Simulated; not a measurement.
# Simulated STM of Pd(210)

Wanted: filled- and empty-state images of Pd(210).

Main program and level: unnamed code; plane-wave DFT, PBEsol, built-in PAW, in the first sound run; inputs show where later runs differ.

## Step 1: The starting structure

The cell holds 11 atoms: 11 Pd. Cell: a = 3.890 Å, b = 4.764 Å, c = 25.698 Å, α = 90.0°, β = 90.0°, γ = 114.1°. Vacuum lies along c.

## Step 2: Relaxing the slab

The structure is relaxed first, because levels and dipoles at a surface follow the positions of the outer atoms.

Input file input.yaml:

```yaml
crystal:
  lattice:
    - [3.89, 0.0, 0.0]
    - [-1.945, 4.34915222, 0.0]
    - [0.0, 0.0, 25.6983044325]
  atoms:
    - { symbol: Pd, position: [0.1, 0.2, 0.3307611217] }
    - { symbol: Pd, position: [0.8, 0.6, 0.3646088974] }
    - { symbol: Pd, position: [0.5, 0.0, 0.398456673] }
    - { symbol: Pd, position: [0.2, 0.4, 0.4323044487] }
    - { symbol: Pd, position: [0.9, 0.8, 0.4661522243] }
    - { symbol: Pd, position: [0.6, 0.2, 0.5] }
    - { symbol: Pd, position: [0.3, 0.6, 0.5338477757] }
    - { symbol: Pd, position: [0.0, 0.0, 0.5676955513] }
    - { symbol: Pd, position: [0.7, 0.4, 0.601543327] }
    - { symbol: Pd, position: [0.4, 0.8, 0.6353911026] }
    - { symbol: Pd, position: [0.1, 0.2, 0.6692388783] }
kpoints:
  mp_grid: { grid: [8, 7, 1] }
hamiltonian:
  xc: pbesol
scf:
  occupations: { method: fermi_dirac, width: 0.1 }
  convergence: { dr2_threshold: 1.0e-08 }
efield:
  axis: 3
  dipole_correction: true
  ramp_position: 0.97
  ramp_width: 0.06
relax:
  f_tol: 0.015
  max_steps: 90
  constraints: [{ sites: [0, 1, 2] }]
output:
  write_potential: true
  write_density: true
  volumetric_format: npy
```

Run with:

```
dft run input.yaml --threads 4 --pin off --max-ram 6144MiB --backend cpu --events-out ev --progress --plain --runs-dir out
```

Numbers of over 12 decimals in the logs are rounded to 6 here.

The program printed:

```text
Warning: crystal.symmetry: narrowed to the stabiliser of the k-point mesh — unitary ops 2 → 1; excluded 1 operation that carries a point of the 8×7×1 mesh (shift [0, 0, 0]) off the mesh (the run samples exactly the mesh kpoints.mp_grid names, as under crystal.symmetry.detect: false, and its converged state has the mesh's symmetry, not the crystal's; ε∞, the Born charges and the force constants of a linear response (`dielectric:` by the response, `phonons.method: dfpt`) are averaged over those of the crystal's operations that the state keeps within a tolerance, where `mesh_tensors`, `unaveraged_element` or `gamma_mean_max_change_ev_ang2` stands beside them; [rest of the remark cut]
Engine: dft, aarch64-unknown-linux-gnu
Pseudopotentials: kind: paw
Pseudopotential: Pd, paw, valence charge 18, recommended cutoff 420 eV (normal), Pd.paw
Functional definition: PBEsol
  exchange = pbesol_x
  correlation = pbesol_c
Crystal: 11 atoms, lattice volume = 434.769 Å³
Basis set: ecut = 420 eV, 8485 PW (Γ), exchange–correlation on 54×64×360 points (8 copies of the dense FFT grid, shifted against one another)
Bands: 119, of which v1, the nominal top of the filled ones, is band 99 counted from 1 (98 counted from 0)
Symmetry: 1 space group operations
k-points: 29 of 56 (time reversal used)
Non-local potential: Pd, projectors of the file, l = 0: 2, l = 1: 2, l = 2: 2, l = 3: 1
PAW form: soft (Blöchl's): semilocal exchange-correlation on the pseudo side does not see the compensation charge
PAW frozen core: Pd, regenerated for the run's functional, and the local potential with it (the file was generated under x = pbe(κ = 0.804, μ = 0.219515), c = pbe(β = 0.066725))
PAW one-centre angular grid: Pd, 590 points (default); XC on 64 Gauss nodes
Initial density: superposition of atomic densities (neutral atoms: chi_scale 0, normalization atom), corrected by the library's trained network
Initial wavefunctions: pseudopotential atomic-orbital guess
Functional: x = pbesol(κ = 0.804, μ = 0.123457), c = pbesol(β = 0.046)
SCF iter   1: F=—  HF=-75969.076900 eV  |F-HF|=—  |Δ(HF+E_count)|=         —  Δρ=1.22e-2  dr2=3.27e0  ethr=1.77e-3  p=-0.000 e·Å  D=-2.96e-15 V/Å  ΔV_dip=0.00 eV  dr2_dipole=1.91e-7  V_vac-E_F(+/−)=4.51/4.51 eV  ⟨swp⟩=7.6  Hψ=14434  notcnv=0  defer=127
efield: sawtooth ramp at fractional position 0.9700 (set: `efield.ramp_position`, or a place that a band, a saddle search or an elastic batch's reference lends), width 0.0600; the density the first Hamiltonian is built on has a dipole p = -0.000 e·Å; the dipole correction subtracts the counter field D = -2.96e-15 V/Å, which shifts the + side's vacuum level by +0.00 eV against the − side's; the planar-averaged density in the ramp window peaks in size at 2.9e-6 e/Å³
preconditioner: auto → LDOS  [metal: Δε(μ)=0.003 eV  Ē_g=6.694 eV  σ=0.100 eV  W_gap=0.01  n_scr=100 (ndim 8)  ℏωp=18.7 eV  f_vac=0.573  D(μ)=22.11/eV (n_scr^D=208)  β→1.0]
SCF iter   2: F=—  HF=-75969.048103 eV  |F-HF|=—  |Δ(HF+E_count)|=   2.88e-2  Δρ=9.94e-3  dr2=5.40e-1  ethr=1.65e-3  p=-0.000 e·Å  D=-6.58e-6 V/Å  ΔV_dip=0.00 eV  dr2_dipole=1.15e-7  V_vac-E_F(+/−)=4.86/4.86 eV  ⟨swp⟩=3.0  Hψ=5847  notcnv=0  defer=221
SCF iter   3: F=—  HF=-75968.965300 eV  |F-HF|=—  |Δ(HF+E_count)|=   8.28e-2  Δρ=2.83e-3  dr2=1.44e-1  ethr=2.73e-4  p=-0.000 e·Å  D=-2.74e-5 V/Å  ΔV_dip=0.00 eV  dr2_dipole=3.15e-7  V_vac-E_F(+/−)=4.80/4.80 eV  ⟨swp⟩=2.0  Hψ=5145  notcnv=0  defer=221
SCF iter   4: F=—  HF=-75968.963837 eV  |F-HF|=—  |Δ(HF+E_count)|=   1.46e-3  Δρ=8.75e-4  dr2=8.07e-3  ethr=7.27e-5  p=-0.000 e·Å  D=-1.38e-6 V/Å  ΔV_dip=0.00 eV  dr2_dipole=3.65e-8  V_vac-E_F(+/−)=4.81/4.81 eV  ⟨swp⟩=1.2  Hψ=3242  notcnv=0  defer=221
SCF iter   5: F=—  HF=-75968.963384 eV  |F-HF|=—  |Δ(HF+E_count)|=   4.53e-4  Δρ=4.51e-4  dr2=1.24e-3  ethr=4.07e-6  p=-0.000 e·Å  D=-6.02e-6 V/Å  ΔV_dip=0.00 eV  dr2_dipole=1.45e-11  V_vac-E_F(+/−)=4.82/4.82 eV  ⟨swp⟩=2.0  Hψ=4873  notcnv=0  defer=221
SCF iter   6: F=—  HF=-75968.963805 eV  |F-HF|=—  |Δ(HF+E_count)|=   4.21e-4  Δρ=1.99e-4  dr2=3.19e-4  ethr=6.26e-7  p=-0.000 e·Å  D=-1.29e-6 V/Å  ΔV_dip=0.00 eV  dr2_dipole=6.31e-9  V_vac-E_F(+/−)=4.82/4.82 eV  ⟨swp⟩=2.5  Hψ=5495  notcnv=0  defer=221
SCF iter   7: F=—  HF=-75968.963786 eV  |F-HF|=—  |Δ(HF+E_count)|=   1.94e-5  Δρ=1.13e-4  dr2=8.20e-5  ethr=1.61e-7  p=-0.000 e·Å  D=-2.23e-6 V/Å  ΔV_dip=0.00 eV  dr2_dipole=1.93e-8  V_vac-E_F(+/−)=4.81/4.81 eV  ⟨swp⟩=2.0  Hψ=4751  notcnv=0  defer=221
SCF iter   8: F=—  HF=-75968.963779 eV  |F-HF|=—  |Δ(HF+E_count)|=   6.58e-6  Δρ=6.06e-5  dr2=2.00e-5  ethr=4.14e-8  p=0.000 e·Å  D=2.18e-6 V/Å  ΔV_dip=-0.00 eV  dr2_dipole=1.60e-9  V_vac-E_F(+/−)=4.81/4.81 eV  ⟨swp⟩=2.3  Hψ=4772  notcnv=0  defer=221
SCF iter   9: F=—  HF=-75968.963777 eV  |F-HF|=—  |Δ(HF+E_count)|=   2.67e-6  Δρ=1.64e-5  dr2=1.85e-6  ethr=1.01e-8  p=-0.000 e·Å  D=-1.15e-6 V/Å  ΔV_dip=0.00 eV  dr2_dipole=1.18e-9  V_vac-E_F(+/−)=4.81/4.81 eV  ⟨swp⟩=2.1  Hψ=4859  notcnv=0  defer=221
SCF iter  10: F=—  HF=-75968.963731 eV  |F-HF|=—  |Δ(HF+E_count)|=   4.58e-5  Δρ=4.91e-6  dr2=1.56e-7  ethr=9.32e-10  p=0.000 e·Å  D=2.23e-7 V/Å  ΔV_dip=-0.00 eV  dr2_dipole=7.73e-11  V_vac-E_F(+/−)=4.81/4.81 eV  ⟨swp⟩=2.2  Hψ=5387  notcnv=0  defer=220
SCF iter  11: F=—  HF=-75968.963731 eV  |F-HF|=—  |Δ(HF+E_count)|=   1.65e-7  Δρ=2.61e-6  dr2=4.80e-8  ethr=7.90e-11  p=-0.000 e·Å  D=-1.26e-7 V/Å  ΔV_dip=0.00 eV  dr2_dipole=3.64e-12  V_vac-E_F(+/−)=4.81/4.81 eV  ⟨swp⟩=2.0  Hψ=4842  notcnv=0  defer=220
SCF iter  12: F=—  HF=-75968.963731 eV  |F-HF|=—  |Δ(HF+E_count)|=   3.04e-8  Δρ=1.41e-6  dr2=1.59e-8  ethr=2.43e-11  p=0.000 e·Å  D=4.17e-8 V/Å  ΔV_dip=-0.00 eV  dr2_dipole=1.66e-11  V_vac-E_F(+/−)=4.81/4.81 eV  ⟨swp⟩=2.2  Hψ=4797  notcnv=0  defer=220
SCF iter  13: F=-75968.963731 eV  HF=-75968.963731 eV  |F-HF|=7.31e-9  |Δ(HF+E_count)|=   1.40e-8  Δρ=8.51e-7  dr2=6.46e-9  ethr=5.05e-12  p=-0.000 e·Å  D=-2.43e-8 V/Å  ΔV_dip=0.00 eV  dr2_dipole=4.08e-13  V_vac-E_F(+/−)=4.81/4.81 eV  ⟨swp⟩=8.1  Hψ=20064  notcnv=0
SCF 1 converged in 13 iterations: F = -75968.963731 eV  dr2 = 6.46e-9
  greatest PAW one-centre occupation: 0.999 electrons in one spin orbital (limit 2), on the Pd atom at site 10 (counted from 0), in its partial waves of l = 0
relax step   1: F+E_penalty+E_count = -75968.96373116 eV  Δ(F+E_penalty+E_count) = +0.000e0 eV  max|allowed force component| = 8.634e-1 eV/Å  Δτ_max = 0.0000 Å  (13 SCF iters, accepted)
Initial density: handed on by an earlier stage of this run
Initial wavefunctions: those handed on with the density
[...]
SCF iter  11: F=-75969.052423 eV  HF=-75969.052423 eV  |F-HF|=4.22e-9  |Δ(HF+E_count)|=   4.09e-8  Δρ=6.36e-7  dr2=9.09e-9  ethr=5.05e-12  p=-0.007 e·Å  D=-2.96e-3 V/Å  ΔV_dip=0.08 eV  dr2_dipole=7.57e-10  V_vac-E_F(+/−)=4.88/4.81 eV  ⟨swp⟩=9.0  Hψ=21994  notcnv=0
SCF 3 converged in 11 iterations: F = -75969.052423 eV  dr2 = 9.09e-9
relax step   3: F+E_penalty+E_count = -75969.05242265 eV  Δ(F+E_penalty+E_count) = -1.141e-2 eV  max|allowed force component| = 3.122e-2 eV/Å  Δτ_max = 0.0537 Å  (11 SCF iters, accepted)
SCF iter   1: F=—  HF=-75969.056237 eV  |F-HF|=—  |Δ(HF+E_count)|=         —  Δρ=1.69e-3  dr2=7.65e-3  ethr=5.76e-5  p=-0.007 e·Å  D=-2.96e-3 V/Å  ΔV_dip=0.08 eV  dr2_dipole=3.80e-5  V_vac-E_F(+/−)=4.88/4.81 eV  ⟨swp⟩=3.8  Hψ=7107  notcnv=0  defer=213
efield: sawtooth ramp at fractional position 0.9700 (set: `efield.ramp_position`, or a place that a band, a saddle search or an elastic batch's reference lends), width 0.0600; the density the first Hamiltonian is built on has a dipole p = -0.007 e·Å; the dipole correction subtracts the counter field D = -2.96e-3 V/Å, which shifts the + side's vacuum level by +0.08 eV against the − side's; the planar-averaged density in the ramp window peaks in size at 2.5e-6 e/Å³
preconditioner: auto → LDOS  [metal: Δε(μ)=0.002 eV  Ē_g=6.918 eV  σ=0.100 eV  W_gap=0.01  n_scr=100 (ndim 8)  ℏωp=18.7 eV  f_vac=0.578  D(μ)=22.03/eV (n_scr^D=208)  β→1.0]
SCF iter   2: F=—  HF=-75969.054169 eV  |F-HF|=—  |Δ(HF+E_count)|=   2.07e-3  Δρ=8.02e-4  dr2=3.11e-3  ethr=3.86e-6  p=-0.007 e·Å  D=-2.71e-3 V/Å  ΔV_dip=0.07 eV  dr2_dipole=2.14e-4  V_vac-E_F(+/−)=4.88/4.81 eV  ⟨swp⟩=3.2  Hψ=7923  notcnv=0  defer=213
SCF iter   3: F=—  HF=-75969.053142 eV  |F-HF|=—  |Δ(HF+E_count)|=   1.03e-3  Δρ=1.71e-4  dr2=1.30e-4  ethr=1.57e-6  p=-0.007 e·Å  D=-2.97e-3 V/Å  ΔV_dip=0.08 eV  dr2_dipole=5.44e-8  V_vac-E_F(+/−)=4.88/4.81 eV  ⟨swp⟩=2.3  Hψ=5910  notcnv=0  defer=213
SCF iter   4: F=—  HF=-75969.053112 eV  |F-HF|=—  |Δ(HF+E_count)|=   2.99e-5  Δρ=6.68e-5  dr2=3.38e-5  ethr=6.55e-8  p=-0.007 e·Å  D=-2.92e-3 V/Å  ΔV_dip=0.07 eV  dr2_dipole=1.34e-6  V_vac-E_F(+/−)=4.88/4.81 eV  ⟨swp⟩=2.5  Hψ=6173  notcnv=0  defer=213
SCF iter   5: F=—  HF=-75969.053102 eV  |F-HF|=—  |Δ(HF+E_count)|=   1.03e-5  Δρ=3.39e-5  dr2=1.05e-5  ethr=1.71e-8  p=-0.007 e·Å  D=-2.93e-3 V/Å  ΔV_dip=0.08 eV  dr2_dipole=2.34e-8  V_vac-E_F(+/−)=4.88/4.81 eV  ⟨swp⟩=2.2  Hψ=4799  notcnv=0  defer=213
SCF iter   6: F=—  HF=-75969.053058 eV  |F-HF|=—  |Δ(HF+E_count)|=   4.32e-5  Δρ=2.10e-5  dr2=3.70e-6  ethr=5.29e-9  p=-0.007 e·Å  D=-2.93e-3 V/Å  ΔV_dip=0.08 eV  dr2_dipole=3.23e-9  V_vac-E_F(+/−)=4.88/4.81 eV  ⟨swp⟩=1.2  Hψ=3265  notcnv=0  defer=213
SCF iter   7: F=—  HF=-75969.053059 eV  |F-HF|=—  |Δ(HF+E_count)|=   4.07e-7  Δρ=7.73e-6  dr2=6.06e-7  ethr=1.87e-9  p=-0.007 e·Å  D=-2.92e-3 V/Å  ΔV_dip=0.08 eV  dr2_dipole=4.95e-10  V_vac-E_F(+/−)=4.88/4.81 eV  ⟨swp⟩=1.8  Hψ=4068  notcnv=0  defer=213
SCF iter   8: F=—  HF=-75969.053059 eV  |F-HF|=—  |Δ(HF+E_count)|=   1.38e-7  Δρ=1.35e-6  dr2=1.20e-8  ethr=3.06e-10  p=-0.007 e·Å  D=-2.92e-3 V/Å  ΔV_dip=0.08 eV  dr2_dipole=4.00e-10  V_vac-E_F(+/−)=4.88/4.81 eV  ⟨swp⟩=2.0  Hψ=4473  notcnv=0  defer=213
SCF iter   9: F=-75969.053059 eV  HF=-75969.053059 eV  |F-HF|=7.17e-9  |Δ(HF+E_count)|=   2.41e-8  Δρ=5.94e-7  dr2=3.04e-9  ethr=5.05e-12  p=-0.007 e·Å  D=-2.92e-3 V/Å  ΔV_dip=0.08 eV  dr2_dipole=7.96e-11  V_vac-E_F(+/−)=4.88/4.81 eV  ⟨swp⟩=9.1  Hψ=22718  notcnv=0
SCF 4 converged in 9 iterations: F = -75969.053059 eV  dr2 = 3.04e-9
relax step   4: F+E_penalty+E_count = -75969.05305886 eV  Δ(F+E_penalty+E_count) = -6.362e-4 eV  max|allowed force component| = 3.347e-3 eV/Å  Δτ_max = 0.0218 Å  (9 SCF iters, accepted)
NSCF: frozen V_eff on 29 k-points
the band table was solved once a step of the walk had ended and its energy, with any forces and stress, was formed, with the checks that follow a solve (18589 applications of the Hamiltonian). They found nothing against the state; the energy, forces and stress were not computed again (output.eigenvalues in the input reference)
WARN: The input density's exchange-correlation potential varies sharply where the density is thin. Do not read a vacuum level from v_tot or v_xc, or from such a field of the output density. On a cell that repeats whose density bears no net charge and no dipole along the vacuum's axis use v_es (v_loc + v_h of the components); under efield.dipole_correction with no amplitude use v_es + v_field, which holds any external [...]
SCF converged after 9 iterations
Free energy (F): -75969.053059 eV
Harris-Foulkes:  -75969.053059 eV  (|F-HF|=7.17e-9)
Internal energy: -75968.350783 eV  (E = F + TS)
E sigma→0 (E₀):  -75968.701921 eV
Entropy (-TS):   -0.702276 eV (-63.843 meV/atom)
Fermi energy:    4.298524 eV
Dipole field:    D = -0.002930 V/Å  (p = -0.007041 e·Å, saw-weighted, corrected)
Work function:   Φ+ = 4.8826 eV   Φ− = 4.8073 eV
Levels:          The Fermi level and band energies are counted from a zero that moves with the ramp; work functions are not
--- Per-component energies (eV) ---
  E_band       = -4539.061381
  E_kinetic    = 5645.944211
  E_local      = -378750.972566  (includes V_loc(G=0)·N_el)
  E_nonlocal   = 2416.631301
  E_hartree    = 186046.366986
  E_xc         = -1837.363530
  E_vxc        = -2313.168242  (∫ρ·V_xc dr)
  E_paw        = -40536.103444  (= ΣΔE_a)
  E_vpaw       = -3630.194785  (= ΣTr[D̂ρ^β])
  E_aug_tail   = 0.002450  (compensation charges beyond the density's cutoff)
  E_efield     = 0.000010  (sawtooth field / dipole correction)
  E_vefield    = -0.025334  (∫n·V_field dr)
  E_ewald      = 151043.816034
  E_core_change = 3.327765  (= ΣΔE_core)
  E_smearing   = -0.702276  (= −TS)
  E_closure    = -0.000000  (closes the sum)
  Σ components = -75969.053059   (vs F -75969.053059, Δ=0.00e0)
--- Forces (eV/Å), atoms counted from 1 ---
  atom   1  Pd    -0.00081211     0.06355059     0.78454981
  atom   2  Pd    -0.00039666     0.00923267    -0.17921248
  atom   3  Pd     0.00163619    -0.08312988    -0.60773827
  atom   4  Pd    -0.00013088     0.00200311     0.00101006
  atom   5  Pd     0.00000216    -0.00043854    -0.00086838
  atom   6  Pd    -0.00003568     0.00074087     0.00032498
  atom   7  Pd    -0.00001748     0.00334695    -0.00083551
  atom   8  Pd    -0.00009517     0.00025408     0.00066925
  atom   9  Pd     0.00000074     0.00129794     0.00146186
  atom  10  Pd    -0.00002944     0.00142986    -0.00012480
  atom  11  Pd    -0.00012211     0.00172806     0.00077598
  max |Σ_I F_I| component: 1.57e-5 eV/Å
--- Band table (eV; the first three rows and the last of 29) ---
  k-point 0: bands = [... 95 lower, 4.1506, 4.1746, 4.1799, 4.2760, 4.3979, 4.5469, 4.5938, 4.8682, ... 16 higher]
  k-point 1: bands = [... 95 lower, 4.0031, 4.0678, 4.1046, 4.3594, 4.4041, 4.4941, 4.6147, 4.9720, ... 16 higher]
  k-point 2: bands = [... 95 lower, 3.9985, 4.0286, 4.1234, 4.1746, 4.4271, 4.4857, 4.6113, 5.0347, ... 16 higher]
  k-point 28: bands = [... 95 lower, 4.0445, 4.0922, 4.1616, 4.2142, 4.2606, 4.6754, 4.7493, 5.4857, ... 16 higher]
--- Relaxed structure (4 steps of the walk, 4 accepted, 0 SCFs on fresh bases) ---
  F+E_penalty+E_count = -75969.05305886 eV   max|allowed force component| = 3.347e-3 eV/Å
  atoms:
    - { symbol: Pd, position: [0.1, 0.2, 0.3307611217] }
    - { symbol: Pd, position: [0.8, 0.6, 0.364609] }
    - { symbol: Pd, position: [0.5, 0.0, 0.398457] }
    - { symbol: Pd, position: [0.200374, 0.401075, 0.431096] }
    - { symbol: Pd, position: [0.902173, 0.804692, 0.465207] }
    - { symbol: Pd, position: [0.603533, 0.207726, 0.498959] }
    - { symbol: Pd, position: [0.302107, 0.605101, 0.531997] }
    - { symbol: Pd, position: [0.00375012, 0.00833566, 0.564508] }
    - { symbol: Pd, position: [0.709120, 0.419550, 0.601312] }
    - { symbol: Pd, position: [0.405043, 0.811264, 0.633010] }
    - { symbol: Pd, position: [0.101024, 0.203266, 0.661378] }
```

Run time: 3 min. Hardware: 4 threads of Arm Neoverse V2, shared host; peak memory 1.8 GiB.

Relaxation path:

| step | energy less that of the first step (eV) | largest force component (eV/Å) |
| --- | --- | --- |
| 1 | 0.0000 | 0.8634 |
| 2 | -0.0773 | 0.3586 |
| 3 | -0.0887 | 0.0312 |
| 4 | -0.0893 | 0.0033 |

The atoms that moved most (Å):

| atom | dx | dy | dz | length |
| --- | --- | --- | --- | --- |
| Pd11 | -0.002 | 0.014 | -0.202 | 0.203 |
| Pd8 | -0.002 | 0.036 | -0.082 | 0.090 |
| Pd9 | -0.003 | 0.085 | -0.006 | 0.085 |
| Pd10 | -0.002 | 0.049 | -0.061 | 0.078 |
| Pd7 | -0.002 | 0.022 | -0.048 | 0.053 |
| Pd6 | -0.001 | 0.034 | -0.027 | 0.043 |
| Pd5 | -0.001 | 0.020 | -0.024 | 0.032 |
| Pd4 | -0.001 | 0.005 | -0.031 | 0.031 |

This step gave:

* energy at zero smearing: -75968.7019 eV
* work function, upper face: 4.883 eV
* work function, lower face: 4.807 eV
* dipole along the normal: -0.007041 e·Å
* step between the vacuum levels: 0.07530 eV

The relaxation took 4 steps and lowered the energy by 0.089 eV; the largest force on the free atoms ends at 0.0033 eV/Å.

The work function of the upper face is 4.88 eV.

(Part 1 of 3 ends here.)

[Logs are printed without paths, hosts, clocks, repeated set-up lines and the standing remarks that a program may print on its own settings, such as how far it seeks lower states.]

[Hosts, paths, dates, database ids (printed as entryN), source tags and the programs' standing remarks are cut or masked in the printed files.]
